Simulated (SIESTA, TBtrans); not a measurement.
# 5 atomic layers of GaSb(001), Sb-terminated, between W(100) leads (relaxed at zero bias, lead layers held): electron transport, part 3 of 3

A study of how the conductance of 5 atomic layers of GaSb(001), Sb-terminated, between W(100) leads (relaxed at zero bias, lead layers held) changes with the level of theory. The current runs along the third cell vector; the first and last atoms are layers of the leads.

SIESTA 5.4.2 and TBtrans 5.4.2; PBE, numerical atomic orbitals (DZP), PseudoDojo norm-conserving files converted to PSML; other levels are named step by step (the session's first sound run).

So far. Step 3 (One principal layer of the lead): SIESTA lists orbital radii in bohr. The longest on the lead's atoms, 6.68 bohr, is 3.54 Å, so two such orbitals overlap up to 7.07 Å; the nearest atoms of layers two apart are 8.26 Å apart. The projectors of the pseudopotentials let the Hamiltonian reach a little farther than the overlap. Step 4 (The junction at zero bias, case PBE, DZP, periodic): This run is periodic; the leads' self-energies come in only at the next step.

### Step 5. Transmission at zero bias, case PBE, DZP, periodic

This step: PBE, numerical atomic orbitals (DZP), PseudoDojo norm-conserving files converted to PSML; Hamiltonian of the periodic cell between leads' self-energies (TBtrans 5.4.2).

With the Hamiltonian fixed, the transmission follows on an energy grid along the real axis; no further self-consistency is needed.

Contents of TBT.fdf:

```
TS.Voltage 0 eV
TBT.HS DEV.TSHS
%block TBT.k
  12 0 0 0.0
  0 12 0 0.0
  0 0 1 0.0
%endblock TBT.k
%block TBT.Contour.line
  from -1.02 eV to 1.02 eV
  delta 0.04 eV
  method mid-rule
%endblock TBT.Contour.line
TBT.T.Bulk true
TBT.DOS.Gf true
TBT.T.Eig 0
TBT.Elecs.Eta 0.0001 eV
%include DEV.fdf
```

Launch:

```bash
$ OMP_NUM_THREADS=1 mpirun -n 4 tbtrans TBT.fdf > periodic.tbt0.out
```

The program printed:

```text
[set-up: chosen lines alone; mixer, timer, moment and ruler lines and repeats of a warning are left out throughout]
                           *  WELCOME TO TBtrans  *
reinit: Reading from file TBT.fdf
reinit: System Label: DEV
tbt: Number of transport k-points = 74
tbt: Electronic temperature (reference)             =  300.0000 K
tbt: No applied bias
tbt:           >> Electrodes <<
tbt: >> Left
tbt:   Chemical shift                               =    0.000000 eV
tbt:   Electronic temperature                       =  300.000000 K
tbt:   Electrode self-energy imaginary Eta          =  0.1000E-03 eV
tbt: >> Right
tbt:   Chemical shift                               =    0.000000 eV
tbt:   Electronic temperature                       =  300.000000 K
tbt:   Electrode self-energy imaginary Eta          =  0.1000E-03 eV
ts:              >> TBtrans contour <<
 Left principal cell is perfect!
 Right principal cell is perfect!
Region (15): [A]-device
  [ 9 -- 23 ]
  [ 1 -- 8 ]
  [ 9 -- 14 ]
  [ 24 -- 31 ]
  [ 17 -- 23 ]
Region (3): [TRI] device region
tbt: [memory] sum of electrode and sparse: 19.485 MB
tbt: Estimated file size of DEV.TBT.nc: 8.460 MB
[...]
Currents (ensure entire Fermi function window):
Left -> Right, V [V] / I [A]:  0.00000     V /  0.00000     A
Left -> Right, V [V] / P [W]:  0.00000     V /  0.00000     W
```

Wall time 3.8 min (4 MPI ranks of Intel Xeon Platinum 8375C at 2.90GHz (Ice Lake), shared host); peak memory 0.28 GiB.

This step gave:

```
transmission at the Fermi level : 0.2687
open channels of the lead       : 2.568
conductance                     : 0.2685 G₀
conductance per area            : 1.03e14 S/m²
```

One spin. Table of transmission by energy, zero at the Fermi level:

```
energy (eV)  transmission
     -1.000         0.127
     -0.920         0.132
     -0.800         0.177
     -0.760         0.232
     -0.720         0.175
     -0.680         0.215
     -0.600        0.0701
     -0.520         0.135
     -0.480         0.290
     -0.440         0.185
     -0.320         0.117
     -0.240         0.144
     -0.160         0.192
     -0.040         0.287
      0.000         0.269
      0.040         0.259
      0.160         0.256
      0.240         0.248
      0.320         0.233
      0.440         0.289
      0.520         0.312
      0.600         0.428
      0.640         0.450
      0.720         0.361
      0.800         0.370
      0.920         0.416
      1.000         0.451
```

At the mean Fermi level; k in fractions of b1, b2. Transmission by k, the first 40 of 74 rows:

```
      k1       k2    weight         t
 -0.4167        0   0.01389    0.4932
 -0.3333        0   0.01389     0.214
   -0.25        0   0.01389    0.1675
 -0.1667        0   0.01389    0.7108
-0.08333        0   0.01389    0.5448
       0        0  0.006944   0.08926
     0.5        0  0.006944   7.31e-7
 -0.4167  0.08333   0.01389    0.6589
 -0.3333  0.08333   0.01389    0.2079
   -0.25  0.08333   0.01389   0.09962
 -0.1667  0.08333   0.01389     0.704
-0.08333  0.08333   0.01389    0.8493
       0  0.08333   0.01389    0.5359
 0.08333  0.08333   0.01389    0.8493
  0.1667  0.08333   0.01389     0.704
    0.25  0.08333   0.01389   0.09962
  0.3333  0.08333   0.01389    0.2079
  0.4167  0.08333   0.01389    0.6589
     0.5  0.08333   0.01389   3.97e-7
 -0.4167   0.1667   0.01389    0.6859
 -0.3333   0.1667   0.01389    0.1737
   -0.25   0.1667   0.01389   0.01016
 -0.1667   0.1667   0.01389   7.17e-5
-0.08333   0.1667   0.01389     0.825
       0   0.1667   0.01389    0.7676
 0.08333   0.1667   0.01389     0.825
  0.1667   0.1667   0.01389   7.17e-5
    0.25   0.1667   0.01389   0.01016
  0.3333   0.1667   0.01389    0.1737
  0.4167   0.1667   0.01389    0.6859
     0.5   0.1667   0.01389   1.18e-7
 -0.4167     0.25   0.01389  0.001833
 -0.3333     0.25   0.01389    0.1366
   -0.25     0.25   0.01389   2.41e-4
 -0.1667     0.25   0.01389   0.01368
-0.08333     0.25   0.01389    0.1224
       0     0.25   0.01389     0.192
 0.08333     0.25   0.01389    0.1224
  0.1667     0.25   0.01389   0.01368
    0.25     0.25   0.01389   2.41e-4
```

Mulliken DOS an atom, one spin over height of the atomic layer and energy from the Fermi level.

Values in states/eV, 22 rows by 10 columns, each cell a mean:
```
0.5 0.4 0.2 0.2 0.3 0.2 0.2 0.4 0.3 0.6
0.4 0.4 0.2 0.2 0.3 0.2 0.2 0.5 0.3 0.5
0.4 0.4 0.2 0.2 0.3 0.2 0.2 0.4 0.3 0.5
0.3 0.4 0.3 0.2 0.3 0.2 0.3 0.4 0.2 0.4
0.3 0.4 0.2 0.2 0.3 0.2 0.2 0.4 0.2 0.4
0.3 0.4 0.2 0.2 0.2 0.2 0.2 0.4 0.2 0.4
0.3 0.5 0.2 0.2 0.2 0.2 0.2 0.5 0.2 0.4
0.2 0.4 0.2 0.1 0.1 0.1 0.2 0.4 0.2 0.3
0.2 0.5 0.3 0.2 0.1 0.2 0.3 0.5 0.2 0.3
0.4 1.0 0.3 0.4 0.4 0.3 1.5 4.8 0.9 1.8
0.3 0.6 0.2 0.1 0.1 0.1 0.2 0.5 0.2 0.2
0.3 0.5 0.2 0.1 0.1 0.1 0.2 0.5 0.2 0.3
0.3 0.6 0.2 0.2 0.2 0.2 0.2 0.6 0.2 0.3
0.2 0.7 0.2 0.1 0.2 0.1 0.2 0.6 0.2 0.2
0.5 1.4 0.3 0.1 0.2 0.2 0.4 1.9 0.6 0.2
0.3 0.7 0.2 0.2 0.2 0.2 0.2 0.8 0.3 0.2
0.4 0.8 0.2 0.2 0.3 0.2 0.2 0.8 0.3 0.2
0.4 0.7 0.2 0.2 0.2 0.2 0.2 0.7 0.3 0.2
0.4 0.7 0.2 0.2 0.2 0.2 0.2 0.6 0.4 0.2
0.5 0.7 0.2 0.3 0.3 0.3 0.2 0.6 0.4 0.2
0.3 0.4 0.1 0.1 0.1 0.1 0.1 0.4 0.3 0.2
0.3 0.3 0.1 0.1 0.1 0.1 0.1 0.3 0.2 0.2
```
Columns: height of the atomic layer (Å) from 7.18 to 22.3 (not evenly spaced); rows upwards: energy from the Fermi level (eV) from -1 to 1.

One spin. Table of open channels of the lead by energy, zero at the Fermi level:

```
energy (eV)  open channels of the lead
     -1.000                       2.68
     -0.960                       2.68
     -0.880                       2.65
     -0.840                       2.65
     -0.800                       2.54
     -0.720                       2.49
     -0.680                       2.46
     -0.640                       2.43
     -0.560                       2.46
     -0.520                       2.49
     -0.440                       2.35
     -0.400                       2.29
     -0.360                       2.24
     -0.280                       2.18
     -0.240                       2.29
     -0.200                       2.32
     -0.120                       2.32
     -0.080                       2.37
     -0.040                       2.33
      0.000                       2.57
      0.040                       2.60
      0.080                       2.60
      0.120                       2.68
      0.200                       2.87
      0.240                       2.93
      0.280                       3.21
      0.360                       3.23
      0.400                       3.37
      0.440                       3.60
      0.520                       3.62
      0.560                       3.61
      0.640                       3.82
      0.680                       4.21
      0.720                       4.22
      0.800                       4.44
      0.840                       4.44
      0.880                       4.61
      0.960                       4.69
      1.000                       4.69
```

One spin; device region. Density of states, device against energy, zero at the Fermi level; read off at these points:

```
energy (eV)  density of states, device (states/eV)
     -1.000                                   2.98
     -0.920                                   3.38
     -0.880                                   3.61
     -0.800                                   5.11
     -0.760                                   8.48
     -0.720                                   5.82
     -0.640                                   5.66
     -0.600                                   4.77
     -0.520                                   5.22
     -0.440                                   4.92
     -0.360                                   8.18
     -0.320                                   14.9
     -0.240                                   5.07
     -0.160                                   4.54
     -0.120                                   5.39
     -0.040                                   4.43
      0.000                                   4.21
      0.040                                   5.05
      0.120                                   42.5
      0.160                                   4.57
      0.240                                   4.88
      0.320                                   3.49
      0.360                                   3.55
      0.440                                   5.84
      0.520                                   4.74
      0.600                                   5.09
      0.640                                   4.85
      0.720                                   4.75
      0.800                                   5.16
      0.880                                   5.55
      0.920                                   5.69
      1.000                                   5.28
```

The conductance is 0.269 G0. By hand: With G0 = 2e²/h = 77.48 µS, G = 0.269 × 77.48 µS = 20.8 µS, a resistance of 48.1 kΩ a cell. Per area that is a resistance of 0.00972 Ω µm², or 8.68 fΩ m² once the contact resistance of the lead's 2.506 channels (thermal mean) is taken off.

### Step 6. Self-consistent junction, 0 V, case basis SZP

This step: PBE, numerical atomic orbitals (SZP), PseudoDojo norm-conserving files converted to PSML; periodic run of the junction (SIESTA 5.4.2).

Changed here: basis SZP. A smaller basis is cheaper as a rule and a larger one more complete; the conductance shows what that is worth. The electrode was run again at this level first.

Contents of DEV.fdf:

```
SystemLabel DEV
NumberOfAtoms 31
NumberOfSpecies 3
%block ChemicalSpeciesLabel
  1 74 W
  2 51 Sb
  3 31 Ga
%endblock ChemicalSpeciesLabel
LatticeConstant 1.0 Ang
%block LatticeVectors
  4.497199 0.000000 0.000000
  0.000000 4.497199 0.000000
  0.000000 0.000000 29.412821
%endblock LatticeVectors
AtomicCoordinatesFormat Ang
%block AtomicCoordinatesAndAtomicSpecies
  0.000000 0.000000 0.795000 1
  2.248600 2.248600 0.795000 1
  2.248600 0.000000 2.385000 1
  0.000000 2.248600 2.385000 1
  0.000000 0.000000 3.975000 1
  2.248600 2.248600 3.975000 1
  2.248600 0.000000 5.565000 1
  0.000000 2.248600 5.565000 1
  -0.000001 0.000001 7.151607 1
  2.248599 2.248600 7.205353 1
  2.248594 -0.000000 8.695824 1
  0.000000 2.248600 8.676970 1
  -0.000005 0.000001 10.444593 2
  2.248598 0.000001 12.323038 3
  2.248600 2.248600 13.910658 2
  0.000000 2.248601 15.497263 3
  0.000001 0.000001 17.379504 2
  2.248600 0.000001 19.152445 1
  -0.000000 2.248600 19.136799 1
  -0.000000 -0.000003 20.678409 1
  2.248598 2.248598 20.624830 1
  2.248597 -0.000017 22.270491 1
  -0.000003 2.248594 22.275528 1
  0.000000 0.000000 23.847821 1
  2.248600 2.248600 23.847821 1
  2.248600 0.000000 25.437821 1
  0.000000 2.248600 25.437821 1
  0.000000 0.000000 27.027821 1
  2.248600 2.248600 27.027821 1
  2.248600 0.000000 28.617821 1
  0.000000 2.248600 28.617821 1
%endblock AtomicCoordinatesAndAtomicSpecies
XC.Functional GGA
XC.Authors PBE
PAO.BasisSize SZP
PAO.EnergyShift 0.01 Ry
PAO.SplitNorm 0.15
Mesh.Cutoff 300 Ry
ElectronicTemperature 300 K
Spin non-polarized
MaxSCFIterations 200
SCF.MustConverge true
SCF.DM.Tolerance 0.0001
SCF.H.Tolerance 0.001 eV
SCF.Mixer.Method Pulay
SCF.Mixer.Weight 0.05
SCF.Mixer.History 10
WriteMullikenPop 1
%block kgrid.MonkhorstPack
  6 0 0 0.0
  0 6 0 0.0
  0 0 2 0.0
%endblock kgrid.MonkhorstPack
%block TS.Elecs
  Left
  Right
%endblock TS.Elecs
%block TS.Elec.Left
  HS ELEC.TSHS
  DM-init bulk
  chemical-potential Left
  semi-inf-direction -A3
  electrode-position 1
  bulk true
  Eta 0.0001 eV
  Out-of-core true
  tbt.Out-of-core false
%endblock TS.Elec.Left
%block TS.Elec.Right
  HS ELEC.TSHS
  DM-init bulk
  chemical-potential Right
  semi-inf-direction +A3
  electrode-position end -1
  bulk true
  Eta 0.0001 eV
  Out-of-core true
  tbt.Out-of-core false
%endblock TS.Elec.Right
%block TS.ChemPots
  Left
  Right
%endblock TS.ChemPots
%block TS.ChemPot.Left
  mu V/2
  contour.eq
    begin
      C-Left
      T-Left
    end
%endblock TS.ChemPot.Left
%block TS.Contour.C-Left
  part circle
  from -100.0 eV + V/2 to -10 kT + V/2
  points 40
  method g-legendre
%endblock TS.Contour.C-Left
%block TS.Contour.T-Left
  part tail
  from prev to inf
  points 10
  method g-fermi
%endblock TS.Contour.T-Left
%block TS.ChemPot.Right
  mu -V/2
  contour.eq
    begin
      C-Right
      T-Right
    end
%endblock TS.ChemPot.Right
%block TS.Contour.C-Right
  part circle
  from -100.0 eV - V/2 to -10 kT - V/2
  points 40
  method g-legendre
%endblock TS.Contour.C-Right
%block TS.Contour.T-Right
  part tail
  from prev to inf
  points 10
  method g-fermi
%endblock TS.Contour.T-Right
TS.Elecs.Neglect.Principal true
TS.Contours.Eq.Pole 2.5 eV
%block TS.Contours.nEq
  neq
%endblock TS.Contours.nEq
%block TS.Contour.nEq.neq
  part line
  from -|V|/2 - 5 kT to |V|/2 + 5 kT
  delta 0.02 eV
  method mid-rule
%endblock TS.Contour.nEq.neq
Diag.ParallelOverK true
SaveElectrostaticPotential true
DM.UseSaveDM true
SolutionMethod diagon
TS.HS.Save true
```

Launch:

```bash
$ OMP_NUM_THREADS=1 mpirun -n 4 siesta DEV.fdf > szp.scf0.out
```

The program printed:

```text
[...]
initatomlists: Number of atoms, orbitals, and projectors:     31   408   922
siesta: k-grid: Number of k-points = 46
Attempting to read DM from file... Failed...
InitMesh: MESH = 48 x 48 x 320 = 737280
[...]
iscf     Eharris(eV)        E_KS(eV)     FreeEng(eV)     dDmax    Ef(eV) dHmax(eV)
[...]
scf:   22   -65215.233732   -65215.233730   -65215.275032  0.000168 -3.220880  0.002408
   scf:   23   -65215.233734   -65215.233732   -65215.275033  0.000044 -3.220886  0.001484
   scf:   24   -65215.233735   -65215.233733   -65215.275033  0.000012 -3.220899  0.001111
   scf:   25   -65215.233738   -65215.233736   -65215.275033  0.000045 -3.220951  0.000711
[...]
SCF Convergence by DM+H criterion
max |DM_out - DM_in|         :     0.0000449715
max |H_out - H_in|      (eV) :     0.0007110544
SCF cycle converged after 25 iterations
siesta:         Total =  -65215.233736
siesta:         Fermi =      -3.220951
Job completed
```

Wall time 1.7 min (4 MPI ranks); peak memory 1.3 GiB.

Numbers from this step:

* free energy: -65215.2750 eV
* Fermi energy: -3.221 eV
* orbitals: 408
* lead step: 0.05574 eV

Counted from each run's Fermi level, the end layer's on-site energies lie 0.056 eV from those of the bulk electrode, a step that scatters a little. The largest force on an atom between the electrode layers is 0.34 eV/Å.

### Step 7. T(E) at 0 V, case basis SZP

This step: PBE, numerical atomic orbitals (SZP), PseudoDojo norm-conserving files converted to PSML; Hamiltonian of the periodic cell between leads' self-energies (TBtrans 5.4.2).

TBT.fdf is that of step 5.

Launch:

```bash
$ OMP_NUM_THREADS=1 mpirun -n 4 tbtrans TBT.fdf > szp.tbt0.out
```

The program printed:

```text
[set-up: chosen lines alone; mixer, timer, moment and ruler lines and repeats of a warning are left out throughout]
                           *  WELCOME TO TBtrans  *
reinit: Reading from file TBT.fdf
reinit: System Label: DEV
tbt: Number of transport k-points = 74
tbt: Electronic temperature (reference)             =  300.0000 K
tbt: No applied bias
tbt:           >> Electrodes <<
tbt: >> Left
tbt:   Chemical shift                               =    0.000000 eV
tbt:   Electronic temperature                       =  300.000000 K
[...]
tbt:   Electronic temperature                       =  300.000000 K
tbt:   Electrode self-energy imaginary Eta          =  0.1000E-03 eV
ts:              >> TBtrans contour <<
 Left principal cell is perfect!
 Right principal cell is perfect!
Region (15): [A]-device
  [ 9 -- 23 ]
  [ 1 -- 8 ]
  [ 9 -- 14 ]
  [ 24 -- 31 ]
  [ 17 -- 23 ]
Region (3): [TRI] device region
tbt: [memory] sum of electrode and sparse: 10.611 MB
tbt: Estimated file size of DEV.TBT.nc: 5.925 MB
[...]
Currents (ensure entire Fermi function window):
Left -> Right, V [V] / I [A]:  0.00000     V /  0.00000     A
Left -> Right, V [V] / P [W]:  0.00000     V /  0.00000     W
```

Elapsed: 1.8 min, on 4 MPI ranks; peak memory 0.23 GiB.

This step gave:

```yaml
transmission_at_the_fermi_level: 0.2501
open_channels_of_the_lead: 2.595
conductance: 0.2543 G₀
conductance_per_area: 9.74e13 S/m²
```

One spin. Transmission against energy, zero at the Fermi level:

```
energy (eV)  transmission
     -1.000         0.123
     -0.920         0.127
     -0.800         0.178
     -0.720         0.142
     -0.600        0.0631
     -0.520         0.142
     -0.480         0.266
     -0.440         0.178
     -0.320         0.115
     -0.240         0.121
     -0.160         0.179
     -0.040         0.258
      0.000         0.250
      0.040         0.263
      0.120         0.266
      0.160         0.232
      0.240         0.236
      0.320         0.171
      0.440         0.241
      0.520         0.278
      0.600         0.417
      0.720         0.327
      0.800         0.355
      0.920         0.402
      1.000         0.405
```

The conductance is 0.254 G0, 5.3 % under that of the case PBE, DZP, periodic. Per area that is a resistance of 0.0103 Ω µm², or 9.20 fΩ m² once the contact resistance of the lead's 2.459 channels (thermal mean) is taken off.

### Step 8. Levels compared

This step: transmission of one junction over levels of basis, functional and code, with cost (SIESTA post-processed).

The levels are set side by side. They share one geometry, unless a row names other leads, so they differ by the settings that each row names.

Times from shared hosts. Ladder, by row:

```
             level  program  T at E_F, sum over listed spins  conductance (G0)  r.m.s. of T(E) from the first row  core-minutes, all zero-bias steps
PBE, DZP, periodic  TBtrans                           0.2687            0.2685                                  0                              30.89
         basis SZP  TBtrans                           0.2501            0.2543                            0.03384                              14.78
```

1e-10 stands for smaller values and for energies where a level's lead has no channel. Table of transmission by energy, zero at the Fermi level:

```
energy (eV)  PBE, DZP, periodic  basis SZP
     -1.000               0.127      0.123
     -0.920               0.132      0.127
     -0.800               0.177      0.178
     -0.760               0.232      0.159
     -0.720               0.175      0.142
     -0.680               0.215      0.168
     -0.600              0.0701     0.0631
     -0.520               0.135      0.142
     -0.480               0.290      0.266
     -0.440               0.185      0.178
     -0.320               0.117      0.115
     -0.240               0.144      0.121
     -0.160               0.192      0.179
     -0.040               0.287      0.258
      0.000               0.269      0.250
      0.040               0.259      0.263
      0.160               0.256      0.232
      0.240               0.248      0.236
      0.320               0.233      0.171
      0.440               0.289      0.241
      0.520               0.312      0.278
      0.600               0.428      0.417
      0.640               0.450      0.406
      0.720               0.361      0.327
      0.800               0.370      0.355
      0.920               0.416      0.402
      1.000               0.451      0.405
```

### Step 9. What came out

```
conductance, PBE, DZP, periodic                                                      : 0.269 G₀
conductance, basis SZP                                                               : 0.254 G₀
largest force component left on a free atom in the relaxation shown, at its settings : 0.0417 eV/Å
```

The conductance is 0.269 G0 by PBE, DZP, periodic and spans 0.254 (basis SZP) to 0.269 G0 (PBE, DZP, periodic) over the 2 levels of the ladder counted here; side tests aren't counted. So the choice hardly matters here. In the case PBE, DZP, periodic the junction passes 11 % of what the lead's channels allow. Among rungs that give a conductance the cost spans 15 to 31 core-minutes on shared hosts, where costs within about 30 % count as alike and the number of cycles enters too; among the ladder's rungs the cheapest within 10 % of the conductance by PBE, DZP, periodic is basis SZP, a match at the Fermi level that need not hold over the whole curve. The transverse mesh and the energy step were not refined, so the conductance is not shown to be converged. The barrier is strained to the lead's lattice, with one termination and registry; semilocal functionals give it too small a gap. Spin-orbit coupling is left out. Of the session's 8 records, 1 is not shown: repeated electrode runs and relaxations, cycles of the same form as earlier ones, some side tests of settings, or summaries that rest on unsound runs.

[Logs are printed without paths, hosts, clocks, repeated set-up lines and the standing remarks that a program may print on its own settings, such as how far it seeks lower states.]

[Hosts, paths, dates, database ids (printed as entryN), source tags and the programs' standing remarks are cut or masked in the printed files.]

[The hand estimate by Mott's formula is printed only where it lies within 25 % of the full integral.]
